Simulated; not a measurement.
# Lattice dynamics of (ZnO)3(MgO)1 [0001] superlattice, started as wurtzite

Aim: the vibrations of (ZnO)3(MgO)1 [0001] superlattice, started as wurtzite, their spectra, and whether the structure is stable.

Program: an electronic-structure code. Level of theory: DFT PBEsol, scalar-relativistic, plane waves, PAW. Results are calculated unless marked as measured.

Report form: the programs' logs are mostly left out.

The structure was built from a prototype and need not be the compound's stable phase.

### Step 1. The structure

The structure is trigonal, space group P3m1 (No. 156). Conventional cell: a = 3.258 Å, b = 3.258 Å, c = 10.365 Å, α = 90.00°, β = 90.00°, γ = 120.00°. Nearest to Mg lie 4 O at 1.94 to 1.99 Å. O has 4 Zn at 1.94 to 1.99 Å nearest. Nearest to O lie 1 Zn at 1.94 Å and 3 Mg at 1.99 Å. Nearest to O lie 1 Mg at 1.94 Å and 3 Zn at 1.99 Å. Nearest to Zn lie 4 O at 1.94 to 1.99 Å. Farther neighbours and most contacts between anions are not listed.

### Step 2. Rough relaxation

A rough relaxation comes first, because large forces or stress need no tight tolerances yet.

Contents of input.yaml:

```yaml
crystal:
  lattice:
    - [3.2575, 0.0, 0.0]
    - [-1.62875, 2.82108, 0.0]
    - [0.0, 0.0, 10.365]
  atoms:
    - { symbol: Mg, position: [0.666667, 0.333333, 0.75] }
    - { symbol: O, position: [0.333333, 0.666667, 0.1875] }
    - { symbol: O, position: [0.666667, 0.333333, 0.4375] }
    - { symbol: O, position: [0.333333, 0.666667, 0.6875] }
    - { symbol: O, position: [0.666667, 0.333333, 0.9375] }
    - { symbol: Zn, position: [0.333333, 0.666667, 0.0] }
    - { symbol: Zn, position: [0.666667, 0.333333, 0.25] }
    - { symbol: Zn, position: [0.333333, 0.666667, 0.5] }
kpoints:
  mp_grid: { grid: [9, 9, 2] }
hamiltonian:
  xc: pbesol
scf:
  occupations: { method: gaussian, width: 0.1 }
output:
  forces: true
  stress: true
  eigenvalues: true
relax:
  adjacent_minimum: "off"
  f_tol: 0.05
  max_steps: 80
  cell: { stress_tol: 0.5 }
```

Command:

```bash
$ dft run input.yaml --threads 8 --pin off --max-ram 14336MiB --backend cpu --events-out ev --progress --plain --runs-dir out
```

The job ended after 3.7 s (8 threads of Intel Xeon 6975P-C (Granite Rapids), shared host; peak memory 0.61 GiB).

The steps of the relaxation:

```csv
step,energy less that of the first step (eV),largest force component (eV/Å),pressure (GPa),volume (Å³)
1,0.0000,0.6428,-0.93,95.25
2,-0.0192,0.3851,-0.47,94.88
3,-0.0351,0.0878,0.09,94.44
4,-0.0374,0.0384,0.08,94.44
5*,-0.0344,0.0383,0.03,94.44
```

Relaxation steps marked * repeat the geometry before them on a plane-wave basis chosen anew for their cell, so energy and pressure can jump there.

Forces are held to the 6 operations that the run works with; a distortion that breaks them can't arise in this run.

```csv
"conventional cell, symmetrised",before,after,change
a (Å),3.258,3.241,-0.5 %
b (Å),3.258,3.241,-0.5 %
c (Å),10.365,10.382,+0.2 %
volume (Å³/atom),11.91,11.81,-0.8 %
```

The atoms that moved most (Å, as changes of fractional coordinates times the final cell):

| atom | dx | dy | dz | length |
| --- | --- | --- | --- | --- |
| Mg1 | 0.000 | 0.000 | -0.038 | 0.038 |
| O3 | 0.000 | 0.000 | 0.022 | 0.022 |
| O4 | 0.000 | 0.000 | 0.022 | 0.022 |
| O2 | 0.000 | 0.000 | 0.019 | 0.019 |
| Zn6 | 0.000 | 0.000 | -0.012 | 0.012 |
| Zn7 | 0.000 | 0.000 | -0.010 | 0.010 |

The relaxed structure:

```cif
data_structure
_symmetry_space_group_name_H-M 'P 1'
_symmetry_Int_Tables_number 1
_cell_length_a 3.2410
_cell_length_b 3.2410
_cell_length_c 10.3819
_cell_angle_alpha 90.000
_cell_angle_beta 90.000
_cell_angle_gamma 120.000
_cell_volume 94.44
loop_
_atom_site_label
_atom_site_type_symbol
_atom_site_fract_x
_atom_site_fract_y
_atom_site_fract_z
_atom_site_occupancy
Mg1 Mg 0.66667 0.33333 0.74634 1
O2 O 0.33333 0.66667 0.18930 1
O3 O 0.66667 0.33333 0.43964 1
O4 O 0.33333 0.66667 0.68963 1
O5 O 0.66667 0.33333 0.93747 1
Zn6 Zn 0.33333 0.66667 0.99881 1
Zn7 Zn 0.66667 0.33333 0.24905 1
Zn8 Zn 0.33333 0.66667 0.49976 1
```

A gap read on the k-mesh alone can miss the band edges.

This step gave:

- pressure: 0.03317 GPa
- gap on the k-mesh: 1.119 eV
- volume per atom: 11.81 Å³
- direct gap on mesh: 1.119 eV

In this step the volume went from 11.91 to 11.81 Å³/atom.

### Step 3. Bringing the structure to rest

The cell and atoms are relaxed, since residual forces and stress would shift the frequencies.

Contents of input.yaml:

```yaml
crystal:
  lattice:
    - [3.2410042427, 0.0, 0.0]
    - [-1.6205021214, 2.806792008, 0.0]
    - [0.0, 0.0, 10.3818623818]
  atoms:
    - { symbol: Mg, position: [0.6666666667, 0.3333333333, 0.746339829] }
    - { symbol: O, position: [0.3333333333, 0.6666666667, 0.1893027733] }
    - { symbol: O, position: [0.6666666667, 0.3333333333, 0.4396375908] }
    - { symbol: O, position: [0.3333333333, 0.6666666667, 0.6896331341] }
    - { symbol: O, position: [0.6666666667, 0.3333333333, 0.9374657414] }
    - { symbol: Zn, position: [0.3333333333, 0.6666666667, -0.0011935027] }
    - { symbol: Zn, position: [0.6666666667, 0.3333333333, 0.2490515148] }
    - { symbol: Zn, position: [0.3333333333, 0.6666666667, 0.4997629193] }
kpoints:
  mp_grid: { grid: [9, 9, 4] }
hamiltonian:
  xc: pbesol
scf:
  occupations: { method: gaussian, width: 0.02 }
output:
  forces: true
  stress: true
  eigenvalues: true
relax:
  adjacent_minimum: "off"
  f_tol: 0.005
  max_steps: 80
  cell: { stress_tol: 0.05 }
```

Run time: 7.7 s. Hardware: 8 threads; peak memory 0.65 GiB; 54 s of CPU time.

Relaxation path:

```
step  energy less that of the first step (eV)  largest force component (eV/Å)  pressure (GPa)  volume (Å³)
   1                                   0.0000                          0.0383            0.03        94.44
   2                                  -0.0003                          0.0232            0.02        94.44
   3                                  -0.0005                          0.0134            0.00        94.45
   4                                  -0.0005                          0.0066            0.00        94.45
   5                                  -0.0005                          0.0052            0.00        94.45
   6                                  -0.0005                          0.0013            0.00        94.45
  7*                                  -0.0006                          0.0015            0.00        94.45
```

Relaxation steps marked * repeat the geometry before them on a plane-wave basis chosen anew for their cell, so energy and pressure can jump there.

Forces are held to the 6 operations that the run works with; a distortion that breaks them can't arise in this run.

```
conventional cell, symmetrised  before   after  change
                         a (Å)   3.241   3.246  +0.2 %
                         b (Å)   3.241   3.246  +0.2 %
                         c (Å)  10.382  10.350  -0.3 %
              volume (Å³/atom)   11.81   11.81  +0.0 %
```

Numbers from this step:

| Property | Result |
| --- | --- |
| pressure | -7.92e-4 GPa |
| gap on the k-mesh | 1.124 eV |
| direct gap on mesh | 1.124 eV |

In this step the volume went from 11.81 to 11.81 Å³/atom.

### Step 4. Tight relaxation

Phonons need a cell at rest on their own settings, so the relaxation is repeated with tight tolerances on forces and stress, using the mesh and the filling of the phonon run that follows.

Contents of input.yaml:

```yaml
crystal:
  lattice:
    - [3.2460589057, 0.0, 0.0]
    - [-1.6230294529, 2.8111694745, 0.0]
    - [0.0, 0.0, 10.3503867178]
  atoms:
    - { symbol: Mg, position: [0.6666666667, 0.3333333333, 0.7458273692] }
    - { symbol: O, position: [0.3333333333, 0.6666666667, 0.1896795432] }
    - { symbol: O, position: [0.6666666667, 0.3333333333, 0.4400938515] }
    - { symbol: O, position: [0.3333333333, 0.6666666667, 0.690129791] }
    - { symbol: O, position: [0.6666666667, 0.3333333333, 0.9377452929] }
    - { symbol: Zn, position: [0.3333333333, 0.6666666667, -0.0015594669] }
    - { symbol: Zn, position: [0.6666666667, 0.3333333333, 0.24861783] }
    - { symbol: Zn, position: [0.3333333333, 0.6666666667, 0.4994657891] }
kpoints:
  mp_grid: { grid: [9, 9, 4] }
hamiltonian:
  xc: pbesol
scf:
  occupations: { method: fixed }
output:
  forces: true
  stress: true
  eigenvalues: true
relax:
  adjacent_minimum: "off"
  f_tol: 0.001
  max_steps: 60
  cell: { stress_tol: 0.01 }
```

Elapsed: 4.7 s, on 8 threads; peak memory 0.65 GiB; 33 s of CPU time.

Little changed from the start: no atom moved by 0.005 Å and no cell edge by 0.1 %.

This step gave:

| Item | Value |
| --- | --- |
| pressure | 2.94e-4 GPa |

The largest force component left is 0.44 meV/Å and the pressure is 0.000 GPa, within the tolerances set. The cell now holds 11.81 Å³/atom.

### Step 5. Zone-centre response

The zone centre is the only wavevector solved here; it holds the modes that light can see, as far as symmetry allows. The response to a homogeneous field gives the Born charges and the dielectric tensor, and its change with displacement the Raman tensors.

Contents of input.yaml:

```yaml
crystal:
  lattice:
    - [3.2464027863, 0.0, 0.0]
    - [-1.6232013932, 2.8114672838, 0.0]
    - [0.0, 0.0, 10.3480081979]
  atoms:
    - { symbol: Mg, position: [0.6666666667, 0.3333333333, 0.7458082318] }
    - { symbol: O, position: [0.3333333333, 0.6666666667, 0.1896926087] }
    - { symbol: O, position: [0.6666666667, 0.3333333333, 0.440116828] }
    - { symbol: O, position: [0.3333333333, 0.6666666667, 0.6901488707] }
    - { symbol: O, position: [0.6666666667, 0.3333333333, 0.9377624084] }
    - { symbol: Zn, position: [0.3333333333, 0.6666666667, -0.0015774821] }
    - { symbol: Zn, position: [0.6666666667, 0.3333333333, 0.2486059013] }
    - { symbol: Zn, position: [0.3333333333, 0.6666666667, 0.4994426332] }
kpoints:
  mp_grid: { grid: [9, 9, 4] }
hamiltonian:
  xc: pbesol
scf:
  occupations: { method: fixed }
output:
  eigenvalues: true
phonons:
  method: dfpt
  dielectric: true
  rigid_motions: translations
  raman: true
```

The job ended after 19 min (8 threads; peak memory 8.9 GiB).

This step gave:

| Property | Result |
| --- | --- |
| sum-rule residual before enforcement | 9.66e-5 eV/Å² |
| miss of the charge sum rule | 0.01864 e |
| estimated error of the dielectric tensor | 0.02330 |
| estimated error of the Born charges | 0.01801 e |
| point group | 3m |
| highest optical mode at the zone centre (no LO-TO term) | 582.7 cm⁻¹ |
| lowest optical zone-centre mode | 70.81 cm⁻¹ |
| mean high-frequency dielectric constant | 4.425 |
| largest Born charge (third of the trace) | -2.121 e |
| mean static dielectric constant | 8.903 |
| top of the zone-centre spectrum with the field | 619.4 cm⁻¹ |

Without the LO-TO term. Patterns of degenerate modes are one choice out of their space. The modes at Γ (shares of kinetic energy by element, %):

| mode | frequency (cm⁻¹) | symmetry | Mg % | O % | Zn % |
| --- | --- | --- | --- | --- | --- |
| 1 | 0.0 | acoustic | 9 | 22 | 69 |
| 2 | 0.0 | acoustic | 9 | 22 | 69 |
| 3 | 0.0 | acoustic | 9 | 22 | 69 |
| 4 | 70.8 | E | 0 | 17 | 83 |
| 5 | 70.8 | E | 0 | 17 | 83 |
| 6 | 77.7 | E | 7 | 18 | 74 |
| 7 | 77.7 | E | 7 | 18 | 74 |
| 8 | 118.0 | E | 45 | 31 | 24 |
| 9 | 118.0 | E | 45 | 31 | 24 |
| 10 | 177.1 | A1 | 0 | 12 | 88 |
| 11 | 203.5 | A1 | 11 | 14 | 75 |
| 12 | 303.9 | A1 | 35 | 24 | 41 |
| 13 | 386.4 | E | 0 | 82 | 18 |
| 14 | 386.4 | E | 0 | 82 | 18 |
| 15 | 395.0 | A1 | 18 | 71 | 11 |
| 16 | 398.1 | E | 0 | 83 | 17 |
| 17 | 398.1 | E | 0 | 83 | 17 |
| 18 | 412.6 | E | 0 | 85 | 15 |
| 19 | 412.6 | E | 0 | 85 | 15 |
| 20 | 525.6 | A1 | 1 | 97 | 2 |
| 21 | 533.8 | E | 38 | 62 | 0 |
| 22 | 533.8 | E | 38 | 62 | 0 |
| 23 | 536.8 | A1 | 2 | 87 | 11 |
| 24 | 582.7 | A1 | 25 | 71 | 4 |

Displacements in mode 4 (70.8 cm⁻¹), the largest set to 1:
```
Mg1  0.13  0.00  0.00
O2  -0.15  0.00  0.00
O3   0.90  0.03  0.00
O4   0.16  0.00  0.00
O5  -0.81 -0.02  0.00
Zn6 -0.91 -0.03  0.00
Zn7 -0.16  0.00  0.00
Zn8  1.00  0.03  0.00
```

Displacements in mode 7 (77.7 cm⁻¹), the largest set to 1:
```
Mg1 -0.58  0.05  0.00
O2   0.87 -0.07  0.00
O3  -0.20  0.02  0.00
O4  -0.57  0.05  0.00
O5  -0.41  0.03  0.00
Zn6 -0.48  0.04  0.00
Zn7  1.00 -0.08  0.00
Zn8 -0.23  0.02  0.00
```

Optical modes at the zone centre, without and with the macroscopic field of the longitudinal modes; each column is sorted by frequency, so a row need not hold one and the same mode. Modes with and without the field, by row:

```
rank among optical modes  no field (cm⁻¹)  q along (1, 0, 0) (cm⁻¹)  q along (0, 0, 1) (cm⁻¹)
                       1             70.8                      70.8                      70.8
                       2             70.8                      70.8                      70.8
                       3             77.7                      77.7                      77.7
                       4             77.7                      77.7                      77.7
                       5              118                       118                       118
                       6              118                     118.2                       118
                       7            177.1                     177.1                     177.3
                       8            203.5                     203.5                     203.6
                       9            303.9                     303.9                     308.8
                      10            386.4                     386.4                     386.4
                      11            386.4                       395                     386.4
                      12              395                     396.1                     398.1
                      13            398.1                     398.1                     398.1
                      14            398.1                     412.3                     412.6
                      15            412.6                     412.6                     412.6
                      16            412.6                     478.8                     525.6
                      17            525.6                     525.6                     530.9
                      18            533.8                     533.8                     533.8
                      19            533.8                     536.8                     533.8
                      20            536.8                     582.7                     537.2
                      21            582.7                     605.6                     619.4
```

Born charge (rows field, columns displacement) (e), principal values of the symmetric part by kind of site:

```
atom  atoms with these values    low  middle   high   mean
 Mg1                        1   1.79    1.79   2.25   1.94
  O2                        1  -2.10   -2.10  -1.92  -2.04
  O3                        1  -2.10   -2.10  -1.95  -2.05
  O4                        1  -2.34   -1.72  -1.72  -1.93
  O5                        1  -2.19   -2.19  -1.99  -2.12
 Zn6                        1   2.09    2.11   2.11   2.10
 Zn7                        1   1.92    2.11   2.11   2.05
 Zn8                        1   1.94    2.09   2.09   2.04
```

In full for O4:

```
-1.72  0.00  0.00
 0.00 -1.72  0.00
 0.00  0.00 -2.34
```

High-frequency dielectric tensor:

```
4.46 0.00 0.00
0.00 4.46 0.00
0.00 0.00 4.35
```

Static dielectric tensor (ions relaxed, fixed cell):

```
8.75 0.00 0.00
0.00 8.75 0.00
0.00 0.00 9.22
```

Transverse modes. Infrared lines, with heights relative to the strongest:

```
position (cm⁻¹)  label  relative intensity
             71      E                 0.0
             78      E                 0.0
            118      E                 0.1
            177     A1                 0.1
            204     A1                 0.1
            304     A1                 4.9
            386      E                 100
            395     A1                  69
            398      E                  18
            413      E                 1.1
            526     A1                 0.0
            534      E                  32
            537     A1                 0.0
            583     A1                 6.3
```

Activity x (w_L - w)^4 (n + 1)/w, 532 nm, 300 K; the tensors are static ones, while 532 nm light lies above the computed direct gap, where resonance would change the heights; modes without the macroscopic field alone. Raman lines, with heights relative to the strongest:

```csv
position (cm⁻¹),label,relative intensity
71,E,17
78,E,34
118,E,31
177,A1,9.4
204,A1,1.4
304,A1,13
386,E,7.2
395,A1,3.4
398,E,13
413,E,29
526,A1,0.1
534,E,25
537,A1,100
583,A1,5.1
```

Static second-order susceptibility (pm/V), twice the coefficient d of second-harmonic generation. Second order susceptibility, by row:

```csv
field along,xx,yy,zz,yz,xz,xy
x,0,0,0,0,20.29,4.83
y,4.83,-4.83,0,20.29,0,0
z,20.29,20.29,-45.96,0,0,0
```

Before it was imposed, the acoustic sum rule was missed by 9.7e-5 eV/Å² and the charge sum rule by 0.019 e. Small misses are needed for a sound result but don't prove that mesh and cutoff are converged. The lowest optical mode is real, 70.8 cm⁻¹.

The log warns of the k mesh: “the force constants stand on the 9×9×4 k-mesh, whose period is 12.00 times the interband length at k = (0.0000, 0.0000, 0.0000), direct gap 1.124 eV, under 14: take them and everything formed from them as unconverged”.

### Step 6. Another isotope, element Mg, natural mass 24.305 amu

An isotope changes the mass and not the force constants, so no new electronic calculation is needed; the shifts show which modes move this element.

The same force constants with the mass of Mg changed from 24.305 to 25.983 u (phonopy, no LO-TO term). Both lists are sorted by frequency; levels can cross, so a row need not hold one and the same mode. Modes under 3 cm⁻¹ are left out. Isotope shifts, by row:

```csv
q,rank,natural mass (cm⁻¹),changed mass (cm⁻¹)
0 0 0,4,70.81,70.8
0 0 0,5,70.81,70.8
0 0 0,6,77.73,77.53
0 0 0,7,77.73,77.53
0 0 0,8,118,116.3
0 0 0,9,118,116.3
0 0 0,10,177.1,177.1
0 0 0,11,203.5,202.7
0 0 0,12,303.9,300.2
0 0 0,13,386.4,386.4
0 0 0,14,386.4,386.4
0 0 0,15,395,392.7
0 0 0,16,398.1,398.1
0 0 0,17,398.1,398.1
0 0 0,18,412.6,412.6
0 0 0,19,412.6,412.6
0 0 0,20,525.6,525.5
0 0 0,21,533.8,527.1
0 0 0,22,533.8,527.1
0 0 0,23,536.8,536.5
0 0 0,24,582.7,578.1
```

A mode of this element alone would shift by -3.28 %. The highest zone-centre frequency without the field goes from 582.7 to 578.1 cm⁻¹ (-0.8 %). The product of the frequency ratios over all optical modes at Γ is 0.913; the product rule, (m/m′)^(3k/2) (M′/M)^(3/2) with k = 1 such atoms and M the mass of the cell, gives 0.913.

### Step 7. Isotope substitution, element O, natural mass 15.999 amu

The same for O, from 16.00 to 18.00 u.

A mode of this element alone would shift by -5.72 %. The highest zone-centre frequency without the field goes from 582.7 to 559.4 cm⁻¹ (-4.0 %). The product of the frequency ratios over all optical modes at Γ is 0.514; the product rule, (m/m′)^(3k/2) (M′/M)^(3/2) with k = 4 such atoms and M the mass of the cell, gives 0.514.

### Step 8. Isotope substitution, element Zn, natural mass 65.38 amu

The same for Zn, from 65.38 to 67.92 u.

A mode of this element alone would shift by -1.89 %. The highest zone-centre frequency without the field goes from 582.7 to 582.2 cm⁻¹ (-0.1 %). The product of the frequency ratios over all optical modes at Γ is 0.876; the product rule, (m/m′)^(3k/2) (M′/M)^(3/2) with k = 3 such atoms and M the mass of the cell, gives 0.876.

### Step 9. Summary of results

```yaml
space_group_after_relaxation_within_0p01_a: P3m1
volume_per_atom: 11.8 Å³
gap_on_the_k_mesh: 1.12 eV
highest_optical_mode_at_the_zone_centre_no_lo_to_term: 583 cm⁻¹
top_of_the_zone_centre_spectrum_with_the_field: 619 cm⁻¹
lowest_optical_zone_centre_mode: 70.8 cm⁻¹
mean_high_frequency_dielectric_constant: 4.42
mean_static_dielectric_constant: 8.90
largest_born_charge_third_of_the_trace: -2.12 e
imaginary_modes_at_gamma_the_only_wavevector_solved: none
```

In words: The structure is stable against zone-centre distortions, since no mode there is imaginary; runs at other wavevectors are not part of this account. Without the field, the optical modes at Γ span 71 to 583 cm⁻¹. The dispersion is not part of this account. The highest mode in this list at Γ, 582.7 cm⁻¹, is mostly motion of O (71 % of the kinetic energy). With the macroscopic field of the longitudinal modes the top of the zone-centre spectrum lies at 619 cm⁻¹, against 583 cm⁻¹ without it. Lattice motion raises the mean dielectric constant from 4.425 to 8.903. The strongest infrared line is at 386 cm⁻¹. Averaged over orientations, the strongest Raman line at 532 nm and 300 K is at 537 cm⁻¹, among the modes without the field; their longitudinal partners can be Raman active too. The tensors are the static, non-resonant ones, while 532 nm light (2.33 eV) lies above the computed gap. With the field response the log warns that the k mesh is coarse for the force constants too, so the frequencies may not be converged. The starting cell was built on a prototype and not taken from a measurement, so the phase need not exist. These are harmonic frequencies at zero temperature: anharmonic shifts, linewidths and thermal expansion are left out.

[Logs are printed without paths, hosts, clocks, repeated set-up lines and the standing remarks that a program may print on its own settings, such as how far it seeks lower states.]

[Hosts, paths, dates, database ids (printed as entryN), source tags and the programs' standing remarks are cut or masked in the printed files.]
